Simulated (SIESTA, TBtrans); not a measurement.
# Green-function transport: 9 atomic layers of GaSb(001), Sb-terminated, between W(100) leads (relaxed at zero bias, lead layers held), part 2 of 3

Aim: how much does the transmission of 9 atomic layers of GaSb(001), Sb-terminated, between W(100) leads (relaxed at zero bias, lead layers held) hang on the level of theory, and what does each level cost? The current runs along the third cell vector; the first and last atoms are layers of the leads.

SIESTA 5.4.2 and TBtrans 5.4.2; PBE, numerical atomic orbitals (DZP), PseudoDojo norm-conserving files converted to PSML; other levels are named step by step (the session's first sound run).

So far. Step 2 (Relaxing the channel): The path lists 9 of the run's 10 geometries; the energy of the last one is missing from the table. From the first geometry to the last the energy changes by -1.06 eV. Step 3 (The electrode): SIESTA lists orbital radii in bohr. The longest on the lead's atoms, 6.68 bohr, is 3.54 Å, so two such orbitals overlap up to 7.07 Å; the nearest atoms of layers two apart are 8.26 Å apart. The projectors of the pseudopotentials let the Hamiltonian reach a little farther than the overlap.

### 4. The junction at zero bias, case PBE, DZP, periodic

This step: PBE, numerical atomic orbitals (DZP), PseudoDojo norm-conserving files converted to PSML; periodic run of the junction (SIESTA 5.4.2).

System of this step: 9 atomic layers of GaSb(001), Sb-terminated, between W(100) leads as built, then relaxed. The cell holds 35 atoms: 26 W, 5 Sb and 4 Ga. Its edges and angles: a = 4.497 Å, b = 4.497 Å, c = 35.507 Å, α = 90.0°, β = 90.0°, γ = 90.0°. Regions: left electrode layer, 8 atoms (8 W); scattering region, 19 atoms (10 W, 5 Sb and 4 Ga); right electrode layer, 8 atoms (8 W). The structure's axis is c.

The junction runs as a periodic cell, and its Hamiltonian is saved for the transmission.

DEV.fdf reads:

```
SystemLabel DEV
NumberOfAtoms 35
NumberOfSpecies 3
%block ChemicalSpeciesLabel
  1 74 W
  2 51 Sb
  3 31 Ga
%endblock ChemicalSpeciesLabel
LatticeConstant 1.0 Ang
%block LatticeVectors
  4.497199 0.000000 0.000000
  0.000000 4.497199 0.000000
  0.000000 0.000000 35.506821
%endblock LatticeVectors
AtomicCoordinatesFormat Ang
%block AtomicCoordinatesAndAtomicSpecies
  0.000000 0.000000 0.795000 1
  2.248600 2.248600 0.795000 1
  2.248600 0.000000 2.385000 1
  0.000000 2.248600 2.385000 1
  0.000000 0.000000 3.975000 1
  2.248600 2.248600 3.975000 1
  2.248600 0.000000 5.565000 1
  0.000000 2.248600 5.565000 1
  0.000000 0.000000 7.150334 1
  2.248600 2.248600 7.206367 1
  2.248600 -0.000000 8.696784 1
  -0.000000 2.248600 8.678786 1
  0.000001 0.000001 10.447663 2
  2.248600 0.000000 12.310784 3
  2.248600 2.248600 13.861249 2
  0.000000 2.248600 15.431825 3
  0.000000 0.000001 16.958308 2
  2.248600 -0.000000 18.484394 3
  2.248600 2.248600 20.054765 2
  -0.000000 2.248599 21.603710 3
  0.000014 0.000003 23.460903 2
  2.248608 0.000018 25.238483 1
  0.000014 2.248607 25.220577 1
  0.000042 -0.000018 26.769082 1
  2.248595 2.248615 26.710293 1
  2.248591 -0.000002 28.361157 1
  0.000017 2.248611 28.363166 1
  0.000000 0.000000 29.941821 1
  2.248600 2.248600 29.941821 1
  2.248600 0.000000 31.531821 1
  0.000000 2.248600 31.531821 1
  0.000000 0.000000 33.121821 1
  2.248600 2.248600 33.121821 1
  2.248600 0.000000 34.711821 1
  0.000000 2.248600 34.711821 1
%endblock AtomicCoordinatesAndAtomicSpecies
XC.Functional GGA
XC.Authors PBE
PAO.BasisSize DZP
PAO.EnergyShift 0.01 Ry
PAO.SplitNorm 0.15
Mesh.Cutoff 300 Ry
ElectronicTemperature 300 K
Spin non-polarized
MaxSCFIterations 200
SCF.MustConverge true
SCF.DM.Tolerance 0.0001
SCF.H.Tolerance 0.001 eV
SCF.Mixer.Method Pulay
SCF.Mixer.Weight 0.05
SCF.Mixer.History 10
WriteMullikenPop 1
%block kgrid.MonkhorstPack
  6 0 0 0.0
  0 6 0 0.0
  0 0 2 0.0
%endblock kgrid.MonkhorstPack
%block TS.Elecs
  Left
  Right
%endblock TS.Elecs
%block TS.Elec.Left
  HS ELEC.TSHS
  DM-init bulk
  chemical-potential Left
  semi-inf-direction -A3
  electrode-position 1
  bulk true
  Eta 0.0001 eV
  Out-of-core true
  tbt.Out-of-core false
%endblock TS.Elec.Left
%block TS.Elec.Right
  HS ELEC.TSHS
  DM-init bulk
  chemical-potential Right
  semi-inf-direction +A3
  electrode-position end -1
  bulk true
  Eta 0.0001 eV
  Out-of-core true
  tbt.Out-of-core false
%endblock TS.Elec.Right
%block TS.ChemPots
  Left
  Right
%endblock TS.ChemPots
%block TS.ChemPot.Left
  mu V/2
  contour.eq
    begin
      C-Left
      T-Left
    end
%endblock TS.ChemPot.Left
%block TS.Contour.C-Left
  part circle
  from -100.0 eV + V/2 to -10 kT + V/2
  points 40
  method g-legendre
%endblock TS.Contour.C-Left
%block TS.Contour.T-Left
  part tail
  from prev to inf
  points 10
  method g-fermi
%endblock TS.Contour.T-Left
%block TS.ChemPot.Right
  mu -V/2
  contour.eq
    begin
      C-Right
      T-Right
    end
%endblock TS.ChemPot.Right
%block TS.Contour.C-Right
  part circle
  from -100.0 eV - V/2 to -10 kT - V/2
  points 40
  method g-legendre
%endblock TS.Contour.C-Right
%block TS.Contour.T-Right
  part tail
  from prev to inf
  points 10
  method g-fermi
%endblock TS.Contour.T-Right
TS.Elecs.Neglect.Principal true
TS.Contours.Eq.Pole 2.5 eV
%block TS.Contours.nEq
  neq
%endblock TS.Contours.nEq
%block TS.Contour.nEq.neq
  part line
  from -|V|/2 - 5 kT to |V|/2 + 5 kT
  delta 0.02 eV
  method mid-rule
%endblock TS.Contour.nEq.neq
Diag.ParallelOverK true
SaveElectrostaticPotential true
DM.UseSaveDM true
SolutionMethod diagon
TS.HS.Save true
```

Started as:

```
OMP_NUM_THREADS=1 mpirun -n 4 siesta DEV.fdf > periodic.scf0.out
```

Output:

```text
[set-up: chosen lines alone; mixer, timer, moment and ruler lines and repeats of a warning are left out throughout]
                           *  WELCOME TO SIESTA  *
reinit: Reading from file DEV.fdf
reinit: System Label: DEV
Semicore shell(s) with  8 electrons included in the valence for W
Semicore shell(s) with 10 electrons included in the valence for Sb
Semicore shell(s) with 10 electrons included in the valence for Ga
# WARNING: This information might be incomplete!
siesta: System type = bulk
initatomlists: Number of atoms, orbitals, and projectors:     35   656   994
redata: Spin configuration                          = none
redata: Mesh Cutoff                                 =   300.0000 Ry
redata: Max. number of SCF Iter                     =      200
Total number of electrons:   491.000000
siesta: k-grid: Number of k-points = 46
Attempting to read DM from file... Failed...
InitMesh: MESH = 48 x 48 x 384 = 884736
InitMesh: Mesh cutoff (required, used) =   300.000   314.848 Ry
[...]
iscf     Eharris(eV)        E_KS(eV)     FreeEng(eV)     dDmax    Ef(eV) dHmax(eV)
   scf:    1   -73935.520916   -74210.634242   -74210.656085  1.339534 -2.396814 59.252764
   scf:    2   -65547.043436   -71700.782944   -71700.850795  0.635515 -2.998325314.182993
   scf:    3   -73676.581916   -74281.061056   -74281.089981  0.691872 -2.651020 41.518230
   scf:    4   -74324.921345   -74308.418801   -74308.454339  0.059755 -2.657973 21.257905
   scf:    5   -74311.634836   -74310.500882   -74310.537095  0.017294 -2.667967 19.293984
   scf:    6   -74259.469063   -74305.962812   -74306.007281  0.140252 -2.924939 25.767866
   scf:    7   -74312.532829   -74323.795070   -74323.839647  0.120766 -3.049331  9.620315
   scf:    8   -74283.939356   -74315.732860   -74315.776666  0.102375 -3.162754 20.942918
   scf:    9   -74323.227035   -74327.795719   -74327.845142  0.087426 -3.255858  4.846421
   scf:   10   -74304.615346   -74319.151687   -74319.197620  0.028487 -3.284522 19.449068
   scf:   11   -74323.173585   -74328.057426   -74328.108287  0.047463 -3.301355  4.087953
   scf:   12   -74328.324349   -74328.517453   -74328.568529  0.013000 -3.309579  0.648358
   scf:   13   -74328.546867   -74328.537831   -74328.588908  0.003767 -3.308060  0.369313
   scf:   14   -74328.538668   -74328.542623   -74328.593846  0.002164 -3.309262  0.228165
   scf:   15   -74328.541430   -74328.544183   -74328.595385  0.001725 -3.309742  0.172394
   scf:   16   -74328.546112   -74328.545714   -74328.596959  0.001038 -3.309645  0.087813
   scf:   17   -74328.546645   -74328.546216   -74328.597465  0.000735 -3.309519  0.064760
   scf:   18   -74328.546601   -74328.546603   -74328.597914  0.002198 -3.310912  0.085672
   scf:   19   -74328.547020   -74328.546932   -74328.598217  0.000610 -3.310341  0.017331
   scf:   20   -74328.546956   -74328.546962   -74328.598258  0.000361 -3.310038  0.024482
   scf:   21   -74328.547017   -74328.546998   -74328.598290  0.000210 -3.309982  0.009219
   scf:   22   -74328.547022   -74328.547011   -74328.598303  0.000177 -3.309748  0.004886
   scf:   23   -74328.547017   -74328.547014   -74328.598308  0.000130 -3.309729  0.003796
   scf:   24   -74328.547017   -74328.547016   -74328.598310  0.000068 -3.309766  0.002147
   scf:   25   -74328.547017   -74328.547017   -74328.598311  0.000054 -3.309796  0.001937
   scf:   26   -74328.547018   -74328.547017   -74328.598312  0.000094 -3.309861  0.001407
   scf:   27   -74328.547018   -74328.547018   -74328.598313  0.000048 -3.309881  0.000820
SCF Convergence by DM+H criterion
max |DM_out - DM_in|         :     0.0000479237
max |H_out - H_in|      (eV) :     0.0008203232
SCF cycle converged after 27 iterations
[...]
siesta: E_KS(eV) =           -74328.5470
[...]
Max    0.347161    constrained
[...]
siesta: Final energy (eV):
siesta:  Band Struct. =  -14187.427348
siesta:       Kinetic =   28369.538477
siesta:       Hartree =   90586.105007
siesta:         Edftu =       0.000000
siesta:       Eso     =       0.000000
siesta:    Ext. field =       0.000000
siesta:         Exch. =  -15989.074157
siesta:         Corr. =   -1087.071906
siesta:     Bulk bias =       0.000000
siesta:   Exch.-corr. =  -17076.146062
siesta:  Ion-electron = -212326.513872
siesta:       Ion-ion =   36118.469432
siesta:       Ekinion =       0.000000
siesta: D3 dispersion =       0.000000
siesta:         Total =  -74328.547018
siesta:         Fermi =      -3.309881
[...]
WARNING: BASIS_ENTHALPY and BASIS_HARRIS_ENTHALPY files are deprecated. They will be removed in future releases.
[...]
Job completed
Job completed
```

It took 8.6 min on 4 MPI ranks of Arm Neoverse V1, shared host; peak memory 1.7 GiB.

This step gave:

| Property | Result |
| --- | --- |
| free energy | -74328.5983 eV |
| Fermi energy | -3.310 eV |
| orbitals | 656 |
| lead step | 0.05294 eV |

This run is periodic; the leads' self-energies come in only at the next step. Counted from each run's Fermi level, the end layer's on-site energies lie 0.053 eV from those of the bulk electrode, a step that scatters a little. The largest force on an atom between the electrode layers is 0.35 eV/Å.

### 5. T(E) at 0 V, case PBE, DZP, periodic

This step: PBE, numerical atomic orbitals (DZP), PseudoDojo norm-conserving files converted to PSML; Hamiltonian of the periodic cell between leads' self-energies (TBtrans 5.4.2).

T(E) comes from the Green function of the saved Hamiltonian with both leads attached, energy by energy.

TBT.fdf reads:

```
TS.Voltage 0 eV
TBT.HS DEV.TSHS
%block TBT.k
  12 0 0 0.0
  0 12 0 0.0
  0 0 1 0.0
%endblock TBT.k
%block TBT.Contour.line
  from -1.02 eV to 1.02 eV
  delta 0.04 eV
  method mid-rule
%endblock TBT.Contour.line
TBT.T.Bulk true
TBT.DOS.Gf true
TBT.T.Eig 0
TBT.Elecs.Eta 0.0001 eV
%include DEV.fdf
```

Started as:

```
OMP_NUM_THREADS=1 mpirun -n 4 tbtrans TBT.fdf > periodic.tbt0.out
```

Output:

```text
[set-up: chosen lines alone; mixer, timer, moment and ruler lines and repeats of a warning are left out throughout]
                           *  WELCOME TO TBtrans  *
reinit: Reading from file TBT.fdf
reinit: System Label: DEV
tbt: Number of transport k-points = 74
tbt: Electronic temperature (reference)             =  300.0000 K
tbt: No applied bias
tbt:           >> Electrodes <<
tbt: >> Left
tbt:   Chemical shift                               =    0.000000 eV
tbt:   Electronic temperature                       =  300.000000 K
tbt:   Electrode self-energy imaginary Eta          =  0.1000E-03 eV
tbt: >> Right
tbt:   Chemical shift                               =    0.000000 eV
tbt:   Electronic temperature                       =  300.000000 K
tbt:   Electrode self-energy imaginary Eta          =  0.1000E-03 eV
ts:              >> TBtrans contour <<
 Left principal cell is perfect!
 Right principal cell is perfect!
Region (19): [A]-device
  [ 9 -- 27 ]
  [ 1 -- 8 ]
  [ 9 -- 14 ]
  [ 28 -- 35 ]
  [ 21 -- 27 ]
Region (4): [TRI] device region
tbt: [memory] sum of electrode and sparse: 21.047 MB
tbt: Estimated file size of DEV.TBT.nc: 9.497 MB
[...]
Currents (ensure entire Fermi function window):
Left -> Right, V [V] / I [A]:  0.00000     V /  0.00000     A
Left -> Right, V [V] / P [W]:  0.00000     V /  0.00000     W
```

Wall time 7.1 min (4 MPI ranks); peak memory 0.27 GiB.

Numbers from this step:

```
transmission at the Fermi level : 0.1682
open channels of the lead       : 2.568
conductance                     : 0.1720 G₀
conductance per area            : 6.59e13 S/m²
```

One spin. Table of transmission by energy, zero at the Fermi level:

```csv
energy (eV),transmission
-1.000,0.110
-0.920,0.0738
-0.880,0.0964
-0.800,0.0600
-0.720,0.0411
-0.640,0.0409
-0.600,0.0346
-0.520,0.115
-0.480,0.178
-0.440,0.143
-0.360,0.0979
-0.320,0.141
-0.280,0.179
-0.240,0.142
-0.160,0.217
-0.120,0.251
-0.040,0.195
0.000,0.168
0.040,0.142
0.120,0.160
0.160,0.133
0.240,0.175
0.320,0.186
0.360,0.191
0.440,0.166
0.520,0.198
0.600,0.230
0.640,0.233
0.720,0.244
0.800,0.259
0.880,0.285
0.920,0.277
1.000,0.356
```

At the mean Fermi level; k in fractions of b1, b2. Transmission by k, the first 40 of 74 rows:

```csv
k1,k2,weight,t
-0.4167,0,0.01389,0.06709
-0.3333,0,0.01389,0.3097
-0.25,0,0.01389,0.9578
-0.1667,0,0.01389,0.482
-0.08333,0,0.01389,0.7042
0,0,0.006944,0.01521
0.5,0,0.006944,4.78e-7
-0.4167,0.08333,0.01389,0.04658
-0.3333,0.08333,0.01389,0.4454
-0.25,0.08333,0.01389,0.4478
-0.1667,0.08333,0.01389,0.1676
-0.08333,0.08333,0.01389,1.006
0,0.08333,0.01389,0.7054
0.08333,0.08333,0.01389,1.006
0.1667,0.08333,0.01389,0.1676
0.25,0.08333,0.01389,0.4478
0.3333,0.08333,0.01389,0.4454
0.4167,0.08333,0.01389,0.04658
0.5,0.08333,0.01389,5.88e-8
-0.4167,0.1667,0.01389,0.005515
-0.3333,0.1667,0.01389,0.006584
-0.25,0.1667,0.01389,0.01564
-0.1667,0.1667,0.01389,0.01052
-0.08333,0.1667,0.01389,0.1658
0,0.1667,0.01389,0.456
0.08333,0.1667,0.01389,0.1658
0.1667,0.1667,0.01389,0.01052
0.25,0.1667,0.01389,0.01564
0.3333,0.1667,0.01389,0.006584
0.4167,0.1667,0.01389,0.005515
0.5,0.1667,0.01389,1.45e-9
-0.4167,0.25,0.01389,0.002204
-0.3333,0.25,0.01389,0.001116
-0.25,0.25,0.01389,5.80e-6
-0.1667,0.25,0.01389,0.01453
-0.08333,0.25,0.01389,0.5273
0,0.25,0.01389,0.965
0.08333,0.25,0.01389,0.5273
0.1667,0.25,0.01389,0.01453
0.25,0.25,0.01389,5.80e-6
```

Mulliken DOS an atom, one spin over height of the atomic layer and energy from the Fermi level.

Ten even steps from '0' (0.03 states/eV) to '9' (4.97 states/eV), each cell a mean:
```
00000000000017
00000000000017
00000000000007
00000000000006
00000000000006
00000000000006
00000000000019
00000000000005
01000000000103
00000000000003
01000000000102
01000000000103
01000000000103
01000000000103
02000000000204
01000000000204
01000000000203
01000000000103
01000000000104
00000000000003
14100000011516
00000000000003
```
Columns: height of the atomic layer (Å) from 7.18 to 28.4 (not evenly spaced); rows upwards: energy from the Fermi level (eV) from -1 to 1.

One spin. The open channels of the lead by energy, zero at the Fermi level:

energy (eV), open channels of the lead and a bar from the least value:
```
   -1.000       2.68 #####
   -0.920       2.73 ######
   -0.880       2.65 #####
   -0.800       2.54 ####
   -0.720       2.49 ###
   -0.640       2.43 ##
   -0.600       2.43 ##
   -0.520       2.49 ###
   -0.440       2.35 #
   -0.360       2.24 
   -0.320       2.24 
   -0.240       2.29 #
   -0.160       2.37 ##
   -0.120       2.32 #
   -0.040       2.33 #
    0.000       2.57 ####
    0.040       2.60 ####
    0.120       2.68 #####
    0.160       2.85 #######
    0.240       2.93 ########
    0.320       3.21 ############
    0.360       3.23 ############
    0.440       3.60 #################
    0.520       3.62 #################
    0.600       3.73 ##################
    0.640       3.82 ###################
    0.720       4.22 ########################
    0.800       4.44 ###########################
    0.880       4.61 #############################
    0.920       4.64 #############################
    1.000       4.69 ##############################
```

One spin; device region. Density of states, device against energy, zero at the Fermi level; read off at these points:

```csv
energy (eV),"density of states, device (states/eV)"
-1.000,4.98
-0.920,10.4
-0.880,41.0
-0.800,7.32
-0.720,9.32
-0.640,9.78
-0.600,8.52
-0.560,12.3
-0.520,8.39
-0.440,8.62
-0.400,14.9
-0.360,11.5
-0.320,12.4
-0.240,8.31
-0.160,7.69
-0.120,7.72
-0.040,9.96
0.000,7.02
0.040,7.60
0.120,7.62
0.160,6.98
0.200,10.8
0.240,7.18
0.320,8.24
0.360,9.33
0.440,17.5
0.520,10.5
0.600,11.1
0.640,11.6
0.720,11.8
0.800,11.8
0.880,13.1
0.920,13.0
1.000,14.0
```

The conductance is 0.172 G0. The layers next to the electrodes carry up to 5.7 times the density of states of their neighbours, as a mean over the energy window, which a clean join to the bulk electrodes would not give, so these densities of states aren't the junction's own. In two junctions of this kind that were run again with their own Hamiltonian in the electrode layers, the excess vanished and the conductance moved by 4 and 5 % (one of them with a smaller broadening too); single k-points can move more. By hand: With G0 = 2e²/h = 77.48 µS, G = 0.172 × 77.48 µS = 13.3 µS, a resistance of 75.0 kΩ a cell. Per area that is a resistance of 0.0152 Ω µm², or 14.1 fΩ m² once the contact resistance of the lead's 2.506 channels (thermal mean) is taken off.

(Part 2 of 3 ends here.)

[Logs are printed without paths, hosts, clocks, repeated set-up lines and the standing remarks that a program may print on its own settings, such as how far it seeks lower states.]

[Hosts, paths, dates, database ids (printed as entryN), source tags and the programs' standing remarks are cut or masked in the printed files.]

[The hand estimate by Mott's formula is printed only where it lies within 25 % of the full integral.]
